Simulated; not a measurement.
# B on Rh(111), ontop start, 2x2 cell: photoemission fingerprints, part 3 of 3

What would XPS and UPS show for B on Rh(111), ontop start, 2x2 cell?

DFT, PBE, plane-wave PAW, scalar-relativistic; PAW set soft_1 (the session's first sound run).

So far, work function, upper face (eV): step 2 (the clean face, PBE) 5.14; step 3 (relaxation, PBE) 5.42; step 4 (layer-resolved bands, DOS and potential, PBE) 5.42; step 5 (with spin–orbit coupling, PBE spin-orbit) 5.42.

### 7. Other settings

This step: DFT, PBE, plane-wave PAW, scalar-relativistic; changed: scf.occupations.method = "cold", scf.occupations.width = 0.005.

Some settings are changed to see whether the read-outs move.

Input file input.yaml:

```yaml
crystal:
  lattice:
    - [5.4164379439, 0.0, 0.0]
    - [2.7082189719, 4.6907728574, 0.0]
    - [0.0, 0.0, 23.583754593]
  atoms:
    - { symbol: B, position: [0.3321996881, -0.1635214961, 0.6462372715] }
    - { symbol: Rh, position: [-0.0145517395, 0.0087582183, 0.5991850687] }
    - { symbol: Rh, position: [0.5061400645, 0.0086843583, 0.598939089] }
    - { symbol: Rh, position: [-0.0003124229, 0.5016409666, 0.5957207546] }
    - { symbol: Rh, position: [0.5056660636, 0.4891185549, 0.5990734354] }
    - { symbol: Rh, position: [0.8345989356, 0.3357992428, 0.5040402815] }
    - { symbol: Rh, position: [0.3297457736, 0.3357855594, 0.5039725694] }
    - { symbol: Rh, position: [0.8346415567, 0.8307641728, 0.5039266822] }
    - { symbol: Rh, position: [0.332771616, 0.8344646153, 0.5043836311] }
    - { symbol: Rh, position: [0.166666667, 0.166666667, 0.411777162] }
    - { symbol: Rh, position: [0.666666667, 0.166666667, 0.411777162] }
    - { symbol: Rh, position: [0.166666667, 0.666666667, 0.411777162] }
    - { symbol: Rh, position: [0.666666667, 0.666666667, 0.411777162] }
    - { symbol: Rh, position: [0.0, 0.0, 0.318015521] }
    - { symbol: Rh, position: [0.5, 0.0, 0.318015521] }
    - { symbol: Rh, position: [0.0, 0.5, 0.318015521] }
    - { symbol: Rh, position: [0.5, 0.5, 0.318015521] }
kpoints:
  mp_grid: { grid: [12, 12, 1] }
scf:
  occupations: { method: cold, width: 0.005 }
  n_extra_bands: 16
hamiltonian:
  xc: pbe
  pseudopotentials: { kind: paw, paw: { folder: soft_1 } }
output:
  forces: true
  write_potential: true
  volumetric_format: []
  dos:
    projected:
      site_lists:
        adsorbate: [0]
        layer_1: [1, 2, 3, 4]
        layer_2: [5, 6, 7, 8]
        layer_3: [9, 10, 11, 12]
        other_layers: [13, 14, 15, 16]
    de: 0.05
    e_range: [-30, 12]
    method: { smearing: { sigma: 0.15, scheme: gaussian } }
efield:
  axis: 3
  dipole_correction: true
```

On the command line:

```
dft run input.yaml --threads 8 --pin off --max-ram 40960MiB --backend cuda --events-out ev --progress --plain --runs-dir out
```

It took 7 s on 1 × NVIDIA GB200 with 8 threads of Arm Neoverse V2, shared host; peak memory 1.5 GiB.

Numbers from this step:

- free energy: -102596.4266 eV
- energy at zero smearing: -102596.4266 eV
- Fermi energy: 5.061 eV
- DOS at the Fermi level: 28.42 states/eV/cell
- work function, upper face: 5.414 eV
- work function, lower face: 5.144 eV

The DOS has structure finer than the step of the table below, so its rows give means over 0.5 eV, whole bins alone (the curve runs from -10.1 to 1.88 eV). Peaks (eV: height): total -2.73: 39.4, -1.52: 29.5, -0.62: 27.8, 0.28: 30.5; Rh 4d -2.73: 36.7, -1.52: 27.1, -0.62: 26.0, 0.38: 29.0; Rh 5s -5.22: 4.02, -2.02: 1.75; Rh 5p* -4.12: 0.393, -2.12: 0.596, 1.77: 0.767; B 2p -4.53: 0.312, -3.23: 0.531, -1.73: 0.414, -0.03: 0.305.

* holds the states left over by the projection beside any projected weight of its own. The DOS by E, zero at the Fermi level; means over each step; values in states/eV/cell:

| E (eV) | total | Rh 4d | Rh 5s | Rh 5p* | B 2p | B 2s |
| --- | --- | --- | --- | --- | --- | --- |
| -9.0 | 0 | 0 | 0 | 0 | 0 | 0 |
| -8.5 | 0.137 | 0.0417 | 0.0522 | 0.00111 | 0.00658 | 0.0354 |
| -8.0 | 1.43 | 0.448 | 0.467 | 0.0189 | 0.0701 | 0.428 |
| -7.5 | 2.40 | 0.751 | 0.596 | 0.0491 | 0.116 | 0.885 |
| -7.0 | 0.887 | 0.0927 | 0.718 | 0.0138 | 0.00566 | 0.0565 |
| -6.5 | 1.14 | 0.103 | 0.987 | 0.0242 | 0.00192 | 0.0247 |
| -6.0 | 3.71 | 1.86 | 1.75 | 0.0548 | 0.0161 | 0.0227 |
| -5.5 | 17.6 | 13.6 | 3.64 | 0.169 | 0.151 | 0.0385 |
| -5.0 | 25.5 | 21.4 | 3.50 | 0.274 | 0.249 | 0.0638 |
| -4.5 | 22.9 | 20.2 | 1.87 | 0.316 | 0.302 | 0.154 |
| -4.0 | 22.2 | 20.4 | 1.04 | 0.361 | 0.257 | 0.140 |
| -3.5 | 20.3 | 18.6 | 0.972 | 0.301 | 0.419 | 0.0479 |
| -3.0 | 29.7 | 27.4 | 1.30 | 0.462 | 0.477 | 0.0928 |
| -2.5 | 33.7 | 31.3 | 1.41 | 0.547 | 0.346 | 0.112 |
| -2.0 | 24.9 | 22.2 | 1.59 | 0.537 | 0.385 | 0.120 |
| -1.5 | 26.6 | 24.4 | 1.29 | 0.480 | 0.381 | 0.101 |
| -1.0 | 23.6 | 21.9 | 1.01 | 0.393 | 0.258 | 0.0697 |
| -0.5 | 25.2 | 23.5 | 1.09 | 0.384 | 0.221 | 0.0591 |
| 0.0 | 27.6 | 25.8 | 1.07 | 0.333 | 0.278 | 0.0883 |
| 0.5 | 26.0 | 24.4 | 1.04 | 0.231 | 0.200 | 0.112 |
| 1.0 | 8.20 | 6.08 | 1.38 | 0.289 | 0.310 | 0.141 |
| 1.5 | 4.99 | 2.35 | 1.62 | 0.514 | 0.410 | 0.0858 |

Maxima picked by a test of local sharpness, so broad peaks and shoulders can be missing; peaks within 0.45 eV of a curve's cut are left out. Valence peaks, by row:

| photon energy (eV) | binding energy (eV) | height (% of the maximum within 13 eV) | main shell | its share (%) |
| --- | --- | --- | --- | --- |
| 21.2 | 7.6 | 5.447 | Rh 4d | 59.71 |
| 21.2 | 4.3 | 68.79 | Rh 4d | 97.02 |
| 21.2 | 2.65 | 100 | Rh 4d | 97.45 |
| 21.2 | 0.75 | 77.17 | Rh 4d | 97.9 |
| 100 | 7.6 | 29.14 | B 2s | 79.06 |
| 100 | 4.55 | 73.26 | Rh 4d | 82.84 |
| 100 | 2.7 | 100 | Rh 4d | 88.87 |
| 100 | 0.75 | 75.62 | Rh 4d | 90.25 |
| 1487 | 2.65 | 100 | Rh 4d | 98.84 |
| 1487 | 0.75 | 78.07 | Rh 4d | 98.89 |
| 8048 | 4.95 | 81.5 | Rh 4d | 70.48 |
| 8048 | 2.65 | 100 | Rh 4d | 87.94 |
| 8048 | 0.75 | 78.23 | Rh 4d | 88.23 |
| 9252 | 4.95 | 85.49 | Rh 4d | 64.98 |
| 9252 | 2.65 | 100 | Rh 4d | 85.06 |
| 9252 | 0.75 | 78.2 | Rh 4d | 85.4 |

Spectra as before, but with a recipe of its own (widths, and in some runs the light), which changes peak heights and what is resolved: Gaussian 0.6 eV, Lorentzian 0.1 eV plus 0.03 times the binding energy, linear light, analyser at 30°, emission 0° from the normal, Fermi edge at 20 K; some photon energies differ too.

Side by side:

| quantity | this run | base run | difference |
| --- | --- | --- | --- |
| work function, upper face (eV) | 5.4142 | 5.417 | -0.00280 |
| work function, lower face (eV) | 5.1443 | 5.1434 | 9.0e-4 |
| DOS at the Fermi level (states/eV/cell) | 28.423 | 28.124 | 0.299 |

The work function move by 0.00 eV at most against the base run, so this change doesn't matter for them.

### 8. Outcome

```
work function                                                                 : 5.42 eV (other face 5.14 eV)
change from the clean face                                                    : +0.27 eV
Rh 4d centre of the filled part above −10 eV, from the plotted curve, layer 3 : -3.00 eV
Rh 4d centre of the filled part above −10 eV, from the plotted curve, layer 1 : -2.69 eV
```

In words: The Fermi level of B on Rh(111), ontop start, 2x2 cell lies 5.42 eV (other face 5.14 eV) below the vacuum, a change of +0.27 eV from the clean face. Only the strongest levels a point were stored, too few to count surface states. The group slid 1.5 Å sideways from its starting site. After relaxation B1 stands 1.13 Å above the top layer, bonded to 3 Rh atoms at 1.97 Å. The bare lower face differs from the lower face of the clean 1×1 slab by 0.01 eV, a measure of the error from mesh and slab. A full set of core levels wasn't obtained in this session. At 21.2 eV the valence spectrum has its highest listed peaks within 9.75 eV at 0.7 eV (Rh 4d), 1.6 eV (Rh 4d), 2.6 eV (Rh 4d) and 4.1 eV (Rh 4d). At 1486.7 eV the valence spectrum has its highest listed peaks within 9.75 eV at 0.7 eV (Rh 4d), 1.6 eV (Rh 4d), 2.6 eV (Rh 4d) and 4.2 eV (Rh 4d). The shell named is the one with most of the intensity, cross sections included, not always the one with most states there. In the main run, from 1486.7 eV towards hard X-rays the Rh 5s share grows by 19 points, as its cross section falls more slowly with photon energy than those of the shells it gains on. With spin-orbit coupling on, the work function stays within 0.02 eV. The slab's own atoms span 6.6 Å, so bulk bands appear as a few quantum-well levels, and states of the two faces can mix.

[Logs are printed without paths, hosts, clocks, repeated set-up lines and the standing remarks that a program may print on its own settings, such as how far it seeks lower states.]

[Hosts, paths, dates, database ids (printed as entryN), source tags and the programs' standing remarks are cut or masked in the printed files.]

[Maps of the electrostatic potential energy from the program leave out the sawtooth potential of an applied field or a dipole correction, so their vacuum need not be flat; work functions include it.]
